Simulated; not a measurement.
System: ZrSeS (1T monolayer (Janus)).

The cell holds 3 atoms: 1 Zr, 1 S and 1 Se. Cell: a = 3.748 Å, b = 3.748 Å, c = 29.200 Å, α = 90.0°, β = 90.0°, γ = 120.0°. Vacuum lies along c.

```xyz
3
Lattice="3.7478 0.0000 0.0000 -1.8739 3.2457 0.0000 0.0000 0.0000 29.2000" Properties=species:S:1:pos:R:3
Zr    0.0000    0.0000   14.7247
S     0.0000    2.1638   16.1091
Se    1.8739    1.0819   13.0909
```

The structure was relaxed with PBE. The runs that relaxed it are not among those shown.

Gaps computed with an electronic-structure code without a self-energy: PBE 0.75 eV and r2SCAN 1.07 eV.

What gap should G0W0 on PBE give (6×6×1 mesh, 688 empty bands, screening to 90 eV, PAW set soft_1 files)?

About 1.72 eV: on its mesh the run moves the gap from 0.75 eV by +0.97 eV. Among the scalar-relativistic levels given, r2SCAN is nearest (−0.65 eV). Bands and cutoff are finite, so the gap is not at the basis limit. The miss can reach some tenths of an eV and take either sign; the mesh is an error of its own. The mesh in the plane is coarse for a sheet; gap and any exciton binding can still move on denser ones. The many-body steps are scalar-relativistic: spin-orbit coupling is not in them.

Measured cost of the runs behind these results (ZrSeS, 3 atoms), all on 4 threads of Arm Neoverse V1, shared host:

| run | level | k-mesh | cutoff | empty bands | screening cutoff | frequencies | wall time |
| --- | --- | --- | --- | --- | --- | --- | --- |
| SCF and bands | PBE | 6×6×1 | 420 eV | – | – | – | 5.2 s |
| G0W0 | PBE | 6×6×1 | 420 eV | 688 | 90 eV | contour deformation | 11 min |
| SCF and bands | r2SCAN | 9×9×1 | 500 eV | – | – | – | 11 s |

[Paths, hosts, dates, memory and timing lines, banners, echoed tables and standing remarks are left out of the program output.]

[Logs are printed without paths, hosts, clocks, repeated set-up lines and the standing remarks that a program may print on its own settings, such as how far it seeks lower states.]

[Runs of the session that timed out or met a known fault of the program may be left out.]

[Cells called generated may have been cut or substituted from an entry of the Crystallography Open Database or the Materials Project.]

[Hosts, paths, dates, database ids (printed as entryN), source tags and the programs' standing remarks are cut or masked in the printed files.]
